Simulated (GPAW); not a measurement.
**Screening of a field by 1T-ZrS2 monolayer**

How does 1T-ZrS2 monolayer screen a perpendicular field?

Program: GPAW 26.7.0. Level of theory: GPAW, PAW setups; layer in a repeated cell with vacuum, relaxation of atoms and in-plane cell, in the first sound run; inputs show where later runs differ. Results are calculated unless marked as measured.

### Step 1. The starting structure

The cell holds 3 atoms: 2 S and 1 Zr. Its edges and angles: a = 3.680 Å, b = 3.680 Å, c = 21.151 Å, α = 90.0°, β = 90.0°, γ = 120.0°. Vacuum lies along c.

### Step 2. Relaxing the atoms

The atoms are relaxed first, since the surface dipole, and with it the work function, follows the positions of the outer layers.

run.py

```python
import json
import numpy as np
from ase import Atoms
from ase.filters import FrechetCellFilter
from ase.optimize import BFGS
from gpaw import GPAW, PW

slab = Atoms(
    ['S', 'Zr', 'S'],
    positions=[
        [1.84000, 1.06232, 9.00000],
        [0.00000, 0.00000, 10.57540],
        [-0.00000, 2.12465, 12.15080]],
    cell=[[3.68, 0.0, 0.0], [-1.84, 3.18697, 0.0], [0.0, 0.0, 21.1508]],
    pbc=[True, True, True])

slab.calc = GPAW(mode=PW(600), xc='PBE', kpts={'size': (9, 9, 1), 'gamma': True},
                 occupations={'name': 'fermi-dirac', 'width': 0.05}, nbands='160%',
                 convergence={'density': 1e-05}, maxiter=200,
                 symmetry={'tolerance': 1e-3}, txt='slab.txt')
result = {}
# The in-plane cell is free; stress needs a cell that repeats along all three vectors
path = []
opt = BFGS(FrechetCellFilter(slab, mask=[1, 1, 0, 0, 0, 1]), maxstep=0.2)
opt.attach(lambda: path.append((slab.get_potential_energy(), slab.positions.tolist(), slab.get_forces().tolist())))
result['relaxed'] = bool(opt.run(fmax=0.02, steps=45))
result['path'] = path
result['cell'] = slab.cell.tolist()
print('in-plane lattice', slab.cell.cellpar().round(4)[[0, 1, 5]])
energy = slab.get_potential_energy()
fermi = slab.calc.get_fermi_level()
v = slab.calc.get_electrostatic_potential().mean((0, 1)) - fermi
n = slab.calc.get_pseudo_density().mean((0, 1))
L = slab.cell[2, 2]
z = np.arange(len(v)) * L / len(v)
low, high = slab.positions[:, 2].min(), slab.positions[:, 2].max()
below, above = np.interp([low - 6.8, high + 6.8], z, v)
slopes = [np.interp(x, z, np.gradient(v, z)) for x in (low - 6.8, high + 6.8)]
eps = np.array([[slab.calc.get_eigenvalues(k, s) for k in range(len(slab.calc.get_ibz_k_points()))]
                for s in range(slab.calc.get_number_of_spins())]) - fermi
top, bottom = eps[eps < 0].max(), eps[eps > 0].min()
dipole = slab.get_dipole_moment()[2]
print(f'energy {energy:.4f} eV, Fermi level {fermi:.4f} eV, dipole {dipole:.5f} e A')
print(f'potential 6.8 A off the faces, from the Fermi level: lower {below:.4f} eV, upper {above:.4f} eV')
print(f'slope of the potential there: lower {slopes[0]:.5f}, upper {slopes[1]:.5f} eV/A')
print(f'nearest levels on the mesh: {top:.4f} and {bottom:.4f} eV')
print('magnetic moment', round(slab.get_magnetic_moment(), 3))
result.update(energy=energy, fermi=fermi, dipole=dipole, below=below, above=above, slopes=slopes, edges=[top, bottom],
              z=z.tolist(), v=v.tolist(), n=n.tolist(), positions=slab.positions.tolist(),
              forces=slab.get_forces(apply_constraint=False).tolist(), moments=slab.get_magnetic_moments().tolist())
json.dump(result, open('result.json', 'w'))
```

Started as:

```sh
OMP_NUM_THREADS=1 OPENBLAS_NUM_THREADS=1 python run.py
```

What it wrote:

```text
Step          Energy          fmax
BFGS:    0      -20.145327        1.307941
BFGS:    1      -20.200708        1.085546
BFGS:    2      -20.298214        0.357747
BFGS:    3      -20.302073        0.229755
BFGS:    4      -20.305631        0.158175
BFGS:    5      -20.313158        0.147973
BFGS:    6      -20.315553        0.069416
BFGS:    7      -20.316036        0.012115
in-plane lattice [  3.6814   3.6814 120.    ]
energy -20.3160 eV, Fermi level -2.7553 eV, dipole 0.00001 e A
potential 6.8 A off the faces, from the Fermi level: lower 5.8866 eV, upper 5.8866 eV
slope of the potential there: lower -0.00000, upper 0.00000 eV/A
nearest levels on the mesh: -0.5797 and 0.6368 eV
magnetic moment 0.0
```

Wall time 4.1 min (1 thread of Arm Neoverse V2, shared host); peak memory 0.34 GiB.

This step gave:

| Item | Value |
| --- | --- |
| dipole along the normal | 6.81e-6 e·Å |
| levels nearest the Fermi level on the mesh | -0.5797, 0.6368 eV from the Fermi level |

Electrostatic potential energy of an electron (without an applied field's), less the Fermi level, planar mean against z:

z (Å), electrostatic potential energy of an electron (without an applied field's), less the Fermi level, planar mean (eV) and a bar from the least value:
```
      0.0        5.9 ##############################
      0.5        5.9 ##############################
      1.0        5.9 ##############################
      1.5        5.9 ##############################
      2.0        5.9 ##############################
      2.5        5.9 ##############################
      3.0        5.9 ##############################
      3.5        5.9 ##############################
      4.0        5.9 ##############################
      4.5        5.9 ##############################
      5.0        5.9 ##############################
      5.5        5.9 ##############################
      6.0        5.9 ##############################
      6.5        5.9 ##############################
      7.0        5.8 ##############################
      7.5        5.7 ##############################
      8.0        4.8 #############################
      8.5        0.6 #######################
      9.0      -11.5 #######
      9.5       -8.0 ###########
     10.0       -8.0 ############
     10.5      -16.7 
     11.0      -10.7 ########
     11.5       -6.3 ##############
     12.0      -13.2 #####
     12.5       -2.2 ###################
     13.0        4.1 ############################
     13.5        5.5 ##############################
     14.0        5.8 ##############################
     14.5        5.9 ##############################
     15.0        5.9 ##############################
     15.5        5.9 ##############################
     16.0        5.9 ##############################
     16.5        5.9 ##############################
     17.0        5.9 ##############################
     17.5        5.9 ##############################
     18.0        5.9 ##############################
     18.5        5.9 ##############################
     19.0        5.9 ##############################
     19.5        5.9 ##############################
     20.0        5.9 ##############################
     20.5        5.9 ##############################
     21.0        5.9 ##############################
```

Pseudo valence density, planar mean against z:

z (Å), pseudo valence density, planar mean (e/Å³) and a bar:
```
      5.5      0.000 
      6.0      0.000 
      6.5      0.001 
      7.0      0.003 
      7.5      0.013 
      8.0      0.064 ##
      8.5      0.226 ########
      9.0      0.320 ###########
      9.5      0.400 #############
     10.0      0.458 ###############
     10.5      0.889 ##############################
     11.0      0.568 ###################
     11.5      0.400 #############
     12.0      0.325 ###########
     12.5      0.286 ##########
     13.0      0.098 ###
     13.5      0.021 #
     14.0      0.004 
     14.5      0.001 
     15.0      0.000 
     15.5      0.000
```

The relaxation lowered the energy of the cell by 0.171 eV (energies extrapolated to zero smearing; the optimiser's log prints free energies). The largest force left on a free atom is 0.0096 eV/Å.

### Step 3. Plane waves, PBE

With the geometry fixed, the planar mean of the potential gives the vacuum level on each side.

This step: GPAW, PAW setups; slab in vacuum (GPAW 26.7.0).

The cell differs from the one that the last finished run ended in (c 21.151 → 20.896 Å).

run.py: that of step 2 with these lines changed.

```diff
@@ -3,4 +3,2 @@
 from ase import Atoms
-from ase.filters import FrechetCellFilter
-from ase.optimize import BFGS
 from gpaw import GPAW, PW
@@ -10,21 +8,14 @@
     positions=[
-        [1.84000, 1.06232, 9.00000],
-        [0.00000, 0.00000, 10.57540],
-        [-0.00000, 2.12465, 12.15080]],
-    cell=[[3.68, 0.0, 0.0], [-1.84, 3.18697, 0.0], [0.0, 0.0, 21.1508]],
-    pbc=[True, True, True])
+        [1.84068, 1.06271, 9.00000],
+        [0.00000, -0.00000, 10.44814],
+        [-0.00000, 2.12544, 11.89627]],
+    cell=[[3.68136, -0.0, 0.0], [-1.84068, 3.18815, 0.0], [0.0, 0.0, 20.8963]],
+    pbc=[True, True, False])
 
-slab.calc = GPAW(mode=PW(600), xc='PBE', kpts={'size': (9, 9, 1), 'gamma': True},
+slab.calc = GPAW(mode=PW(400), xc='PBE', kpts={'size': (9, 9, 1), 'gamma': True},
                  occupations={'name': 'fermi-dirac', 'width': 0.05}, nbands='160%',
                  convergence={'density': 1e-05}, maxiter=200,
+                 poissonsolver={'dipolelayer': 'xy'},
                  symmetry={'tolerance': 1e-3}, txt='slab.txt')
 result = {}
-# The in-plane cell is free; stress needs a cell that repeats along all three vectors
-path = []
-opt = BFGS(FrechetCellFilter(slab, mask=[1, 1, 0, 0, 0, 1]), maxstep=0.2)
-opt.attach(lambda: path.append((slab.get_potential_energy(), slab.positions.tolist(), slab.get_forces().tolist())))
-result['relaxed'] = bool(opt.run(fmax=0.02, steps=45))
-result['path'] = path
-result['cell'] = slab.cell.tolist()
-print('in-plane lattice', slab.cell.cellpar().round(4)[[0, 1, 5]])
 energy = slab.get_potential_energy()
```

What it wrote:

```text
energy -20.2277 eV, Fermi level -2.7185 eV, dipole -0.00026 e A
potential 6.8 A off the faces, from the Fermi level: lower 5.8861 eV, upper 5.8902 eV
slope of the potential there: lower -0.00001, upper 0.00001 eV/A
nearest levels on the mesh: -0.5794 and 0.6365 eV
magnetic moment 0.0
```

The job ended after 20 s (1 thread; peak memory 0.2 GiB).

This step gave:

| Property | Result |
| --- | --- |
| dipole along the normal | -2.59e-4 e·Å |
| levels nearest the Fermi level on the mesh | -0.5794, 0.6365 eV from the Fermi level |
| upper work function | 5.890 eV |
| lower work function | 5.886 eV |
| upper ionisation energy | 6.470 eV |

Table of electrostatic potential energy of an electron (without an applied field's), less the Fermi level, planar mean by z:

```
z (Å)  electrostatic potential energy of an electron (without an applied field's), less the Fermi level, planar mean (eV)
  0.0                                                                                                                5.89
  0.5                                                                                                                5.89
  1.0                                                                                                                5.89
  1.5                                                                                                                5.89
  2.0                                                                                                                5.89
  2.5                                                                                                                5.89
  3.0                                                                                                                5.89
  3.5                                                                                                                5.89
  4.0                                                                                                                5.89
  4.5                                                                                                                5.89
  5.0                                                                                                                5.89
  5.5                                                                                                                5.89
  6.0                                                                                                                5.88
  6.5                                                                                                                5.87
  7.0                                                                                                                5.82
  7.5                                                                                                                5.54
  8.0                                                                                                                4.22
  8.5                                                                                                               -1.76
  9.0                                                                                                               -13.0
  9.5                                                                                                               -6.45
 10.0                                                                                                               -10.3
 10.5                                                                                                               -16.7
 11.0                                                                                                               -8.35
 11.5                                                                                                               -7.68
 12.0                                                                                                               -11.9
 12.5                                                                                                               0.207
 13.0                                                                                                                4.69
 13.5                                                                                                                5.64
 14.0                                                                                                                5.84
 14.5                                                                                                                5.88
 15.0                                                                                                                5.89
 15.5                                                                                                                5.89
 16.0                                                                                                                5.89
 16.5                                                                                                                5.89
 17.0                                                                                                                5.89
 17.5                                                                                                                5.89
 18.0                                                                                                                5.89
 18.5                                                                                                                5.89
 19.0                                                                                                                5.89
 19.5                                                                                                                5.89
 20.0                                                                                                                5.89
 20.5                                                                                                                5.89
```

Pseudo valence density, planar mean against z:

z (Å), pseudo valence density, planar mean (e/Å³) and a bar from the least value:
```
     0.00      0.000 
     0.64      0.000 
     1.07      0.000 
     1.71      0.000 
     2.13      0.000 
     2.77      0.000 
     3.41      0.000 
     3.84      0.000 
     4.48      0.000 
     5.12      0.000 
     5.54      0.000 
     6.18      0.000 
     6.61      0.001 
     7.25      0.009 
     7.89      0.065 ##
     8.32      0.202 ########
     8.96      0.314 ############
     9.60      0.399 ###############
    10.02      0.555 #####################
    10.66      0.794 ##############################
    11.09      0.425 ################
    11.73      0.365 ##############
    12.37      0.290 ###########
    12.79      0.120 #####
    13.43      0.017 #
    14.07      0.002 
    14.50      0.001 
    15.14      0.000 
    15.57      0.000 
    16.21      0.000 
    16.84      0.000 
    17.27      0.000 
    17.91      0.000 
    18.55      0.000 
    18.98      0.000 
    19.62      0.000 
    20.04      0.000 
    20.68      0.000
```

The layer is gapped, so the Fermi level lies somewhere inside the gap, set by smearing and numerics, and these work functions are no property of the material; the band edges below the vacuum level are. The potential is flat to 6.6e-6 eV/Å where it is read, so the vacuum is wide enough.

[end of part 1 of 3]

[Logs are printed without paths, hosts, clocks, repeated set-up lines and the standing remarks that a program may print on its own settings, such as how far it seeks lower states.]

[Hosts, paths, dates, database ids (printed as entryN), source tags and the programs' standing remarks are cut or masked in the printed files.]
